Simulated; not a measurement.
# SiC/Be2C/ZrB2: a contact from a semiconductor to a metal, part 6 of 6

Wanted: barrier heights, local density of states and T(E) for SiC/Be2C/ZrB2. The semiconductor is SiC zinc blende(111), undoped, with its far face capped by hydrogen, and the metal is ZrB2 AlB2(0001), with Be2C fluorite(111) between them (whole trilayers). After relaxation the nearest pair at the metal is Zr–Be at 2.60 Å, at a slant. The common net has a side of 3.097 Å, which strains the semiconductor by +0.0 %, the layer between by +1.1 % and the metal by -2.6 %, against typed lattice constants near PBE's. The first steps treat the bulk crystals alone.

PBE DFT, plane waves, PAW files (the session's first sound run).

So far. Step 6 (The contact's transmission, atomic planes in the …): The semiconductor's channels close between -1.00 and +0.45 eV. In the worse lead the potential repeats within 97 meV, which the program flags as too much for a lead, so the metal lead, which has this step, is on the short side. At one or more of this run's solves the program warned of density in the dipole ramp over its bound, where dipole, forces and levels can be off.

**9. The same cell, other settings**

This step: PBE DFT, plane waves, PAW files; ballistic transmission by layer matching between semi-infinite leads; changed: output.transmission.leads = null, output.transmission.e_range = [-0.5, 0.5], output.transmission.de = 0.035.

System of this step: SiC/Be2C/ZrB2. The cell holds 39 atoms: 9 C, 7 Si, 4 Be, 6 Zr, 12 B and 1 H. Cell: a = 3.097 Å, b = 3.097 Å, c = 58.403 Å, α = 90.0°, β = 90.0°, γ = 120.0°. Regions: left electrode, 14 atoms (7 C and 7 Si); barrier, 6 atoms (4 Be and 2 C); right electrode, 18 atoms (6 Zr and 12 B). Vacuum lies along c.

This run repeats an earlier one, its twin (the mis run, 6 atomic planes between the electrodes), with three settings changed (output.transmission.e_range, output.transmission.de, output.transmission.leads; files written aside). It is meant to test what the energy window and step decide and whether the program finds a usable lead, or takes the one named. Where the input is shown as a difference, that is against the step before, not the twin.

input.yaml

```yaml
crystal:
  lattice:
    - [3.097, 0.0, 0.0]
    - [-1.5485, 2.6820806755, 0.0]
    - [0.0, 0.0, 58.4025434201]
  atoms:
    - { symbol: C, position: [0.66666667, 0.33333333, 0.1386925898] }
    - { symbol: Si, position: [0.0, 0.0, 0.1495159084] }
    - { symbol: C, position: [0.0, 0.0, 0.1819898896] }
    - { symbol: Si, position: [0.33333333, 0.66666667, 0.1928132082] }
    - { symbol: C, position: [0.33333333, 0.66666667, 0.2252871894] }
    - { symbol: Si, position: [0.66666667, 0.33333333, 0.236110508] }
    - { symbol: C, position: [0.66666667, 0.33333333, 0.2685844892] }
    - { symbol: Si, position: [0.0, 0.0, 0.2794078078] }
    - { symbol: C, position: [0.0, 0.0, 0.311881789] }
    - { symbol: Si, position: [0.33333333, 0.66666667, 0.3227051076] }
    - { symbol: C, position: [0.33333333, 0.66666667, 0.3551790888] }
    - { symbol: Si, position: [0.66666667, 0.33333333, 0.3660024074] }
    - { symbol: C, position: [0.66666667, 0.33333333, 0.3985549079] }
    - { symbol: Si, position: [0.0, 0.0, 0.4091927142] }
    - { symbol: Be, position: [0.33333333, 0.66666667, 0.4483555115] }
    - { symbol: C, position: [0.66666667, 0.33333333, 0.459927885] }
    - { symbol: Be, position: [0.0, 0.0, 0.467801453] }
    - { symbol: Be, position: [0.66666667, 0.33333333, 0.4910112032] }
    - { symbol: C, position: [0.0, 0.0, 0.5044463869] }
    - { symbol: Be, position: [0.33333333, 0.66666667, 0.509888386] }
    - { symbol: Zr, position: [0.66666667, 0.33333333, 0.5422855914] }
    - { symbol: B, position: [0.0, 0.0, 0.5725862093] }
    - { symbol: B, position: [0.33333333, 0.66666667, 0.5728433931] }
    - { symbol: Zr, position: [0.66666667, 0.33333333, 0.6035724358] }
    - { symbol: B, position: [0.0, 0.0, 0.6343024103] }
    - { symbol: B, position: [0.33333333, 0.66666667, 0.6343024103] }
    - { symbol: Zr, position: [0.66666667, 0.33333333, 0.6650323848] }
    - { symbol: B, position: [0.0, 0.0, 0.6957623593] }
    - { symbol: B, position: [0.33333333, 0.66666667, 0.6957623593] }
    - { symbol: Zr, position: [0.66666667, 0.33333333, 0.7264923338] }
    - { symbol: B, position: [0.0, 0.0, 0.7572223083] }
    - { symbol: B, position: [0.33333333, 0.66666667, 0.7572223083] }
    - { symbol: Zr, position: [0.66666667, 0.33333333, 0.7879522828] }
    - { symbol: B, position: [0.0, 0.0, 0.8186822573] }
    - { symbol: B, position: [0.33333333, 0.66666667, 0.8186822573] }
    - { symbol: Zr, position: [0.66666667, 0.33333333, 0.8494122318] }
    - { symbol: B, position: [0.0, 0.0, 0.8801422063] }
    - { symbol: B, position: [0.33333333, 0.66666667, 0.8801422063] }
    - { symbol: H, position: [0.66666667, 0.33333333, 0.1198577937] }
kpoints:
  mp_grid: { grid: [12, 12, 1] }
scf:
  occupations: { method: fermi_dirac, width: 0.1 }
  max_iter: 150
hamiltonian:
  xc: pbe
efield:
  axis: 3
  dipole_correction: true
output:
  transmission: { kmesh: [18, 18], e_range: [-0.5, 0.5], de: 0.035 }
  dos: { projected: true, e_range: [-6, 5], de: 0.05 }
  write_potential: true
  write_density: true
  volumetric_format: npy
```

Started as:

```
dft run input.yaml --threads 4 --pin off --max-ram 12288MiB --backend cpu --events-out ev --progress --plain --runs-dir out
```

Numbers of over 12 decimals in the logs are rounded to 6 here.

The log of the run:

```text
[...]
Crystal: 39 atoms, lattice volume = 485.115 Å³
Basis set: ecut = 420 eV, 9423 PW (Γ)
Bands: 130, of which v1, the nominal top of the filled ones, is band 91 counted from 1 (90 counted from 0)
Symmetry: 6 space group operations
[...]
k-points: 19 of 144 (time reversal used)
[...]
SCF iter   1: F=—  HF=-34086.901894 eV  |F-HF|=—  |Δ(HF+E_count)|=         —  Δρ=4.27e-3  dr2=2.53e0  ethr=1.77e-3  p=-0.194 e·Å  D=-7.25e-2 V/Å  ΔV_dip=4.23 eV  dr2_dipole=1.46e-1  V_vac-E_F(+/−)=6.28/2.02 eV  ⟨swp⟩=11.3  Hψ=15634  notcnv=0  defer=229
[...]
SCF iter  14: F=-34086.822776 eV  HF=-34086.822776 eV  |F-HF|=1.18e-7  |Δ(HF+E_count)|=   1.54e-8  Δρ=2.47e-6  dr2=8.09e-8  ethr=5.52e-11  p=-0.131 e·Å  D=-4.90e-2 V/Å  ΔV_dip=2.86 eV  dr2_dipole=6.92e-8  V_vac-E_F(+/−)=6.16/3.30 eV  ⟨swp⟩=20.6  Hψ=14076  notcnv=0
[...]
SCF 1 converged in 14 iterations: F = -34086.822776 eV  dr2 = 8.09e-8
[...]
transmission: 426 of 4255 steps passed
transmission: 851 of 4255 steps passed
[...]
transmission: 4255 of 4255 steps passed
[...]
SCF converged after 14 iterations
Free energy (F): -34086.822776 eV
[...]
Internal energy: -34086.636650 eV  (E = F + TS)
E sigma→0 (E₀):  -34086.729713 eV
Entropy (-TS):   -0.186126 eV (-4.772 meV/atom)
Fermi energy:    8.799172 eV
Dipole field:    D = -0.049230 V/Å  (p = -0.131982 e·Å, saw-weighted, corrected)
Work function:   Φ+ = 6.1700 eV (in doubt: plateau slope 1.5e-2 eV/Å)   Φ− = 3.2964 eV
[...]
--- Band table (eV; the first three rows and the last of 19) ---
  k-point 0: bands = [... 87 lower, 9.0377, 9.2675, 9.6131, 9.6494, 9.6494, 9.7570, 9.7570, 10.0007, ... 35 higher]
  k-point 1: bands = [... 87 lower, 8.7774, 9.1247, 9.2066, 9.5359, 9.5835, 9.7677, 9.9540, 10.1315, ... 35 higher]
  k-point 2: bands = [... 87 lower, 8.2524, 8.3281, 8.8739, 9.1049, 9.4309, 10.0976, 10.1932, 10.2867, ... 35 higher]
  k-point 18: bands = [... 87 lower, 6.4839, 6.9028, 8.6218, 9.0872, 9.0873, 9.9266, 10.1031, 10.6573, ... 35 higher]
--- Transmission ---
  basis      : 73 plane waves across, 82 finite elements along
  points     : 37, standing for a mesh of 18 x 18
[...]
filled         : the energies don't show the level at which it is neutral, so that its conductances can be far off (widen output.transmission.e_range or lay more layers, and without a second SCF fill by fermi_dirac at their temperature on more k-points)
    channels       : 0.000000e0 a spin
[...]
slowest decay  : 0.1756 /Å at (0.5000, 0.0000)
[...]
filled         : 153.4 meV under the level at which it is neutral
    channels       : 2.067901e-1 a spin
    conductance    : 2.0095e14 S/m² at 300 K; may be off by some 0.0 % by where its bands' edges are placed, 69.1 % from the k-mesh, 32.4 % from the distance to neutral
    slowest decay  : 0.0226 /Å at (0.2222, 0.2222)
  junction   : crystal 0 to crystal 1, 16.95 to 40.43 Å
    transmission   : 0.000000e0 a spin
    conductance    : 0.0000e0 S/m² at 300 K (0.0000e0 on every other point, 0.0000e0 on every other energy)
    error estimate : none, nothing passes at these energies and points; widen output.transmission.e_range or solve more points across the current to see whether anything does
  junction   : crystal 0 to crystal 0, 16.95 to 72.82 Å
    transmission   : 0.000000e0 a spin
[...]
junction   : crystal 1 to crystal 0, 44.02 to 72.82 Å
    transmission   : 0.000000e0 a spin
[...]
junction   : crystal 1 to crystal 1, 44.02 to 98.84 Å
    transmission   : 6.357878e-16 a spin
[...]
error estimate : 0.1 % from the energy spacing and 44379781.2 % from band edges of the leads and from resonances (wavevectors taken as independent; lower de), 48.4 % from the k-mesh, 102.6 % from the steps of its leads' Hamiltonians or their offsets (lay more layers), 119.1 % from the distance to neutral
    resistance     : 1.6236e12 Ω µm² beyond half of each lead's own
```

The job ended after 2.3 min (4 threads of Intel Xeon Platinum 8488C (Sapphire Rapids), shared host; peak memory 2.5 GiB).

Residual by cycle:

cycle, log10 residual and a bar from the least value:
```
        1        0.4 ##############################
        2        0.2 #############################
        3       -0.4 ###########################
        5       -1.7 ######################
        6       -2.5 ##################
        7       -3.0 ################
        8       -3.5 ##############
        9       -3.9 #############
       10       -4.4 ###########
       12       -5.6 ######
       13       -6.2 ####
       14       -7.1
```

The run finished with changed settings (output.transmission.leads = null, output.transmission.e_range = [-0.5, 0.5] and output.transmission.de = 0.035); it serves as a test.

**10. What came out**

```
valence edge of the semiconductor lead against the Fermi level, 6 planes     : -0.95 eV
conduction edge of the semiconductor lead against the Fermi level, 6 planes  : +0.50 eV
valence edge of the semiconductor lead against the Fermi level, 9 planes     : -1.00 eV
conduction edge of the semiconductor lead against the Fermi level, 9 planes  : +0.45 eV
valence edge of the semiconductor lead against the Fermi level, 12 planes    : -1.00 eV
conduction edge of the semiconductor lead against the Fermi level, 12 planes : +0.45 eV
```

**Reading.** The metal's Fermi level lies in the gap of the semiconductor, 0.50 eV under the first conduction channel and 0.95 eV over the last valence one, as read in the lead, away from the contact; bands can bend on the way there. The edges are read from the typed mesh and energy grid, to 0.05 eV at best. Adding 6 atomic planes to the layer under the metal moves the conduction edge by -0.05 eV, about one grid step or less. The semiconductor is undoped and only a few nanometres thick, with its far face capped by hydrogen. A semilocal functional narrows gaps, and the two barriers add up to the gap, so their sum is too small. No spin-orbit coupling, phonons, disorder or image charges enter; the interfaces are ordered, one cell wide and lattice-matched by strain. Semilocal gaps are too small, which can bring a band edge of the barrier nearer to the Fermi level than it is.

[Logs are printed without paths, hosts, clocks, repeated set-up lines and the standing remarks that a program may print on its own settings, such as how far it seeks lower states.]

[Hosts, paths, dates, database ids (printed as entryN), source tags and the programs' standing remarks are cut or masked in the printed files.]
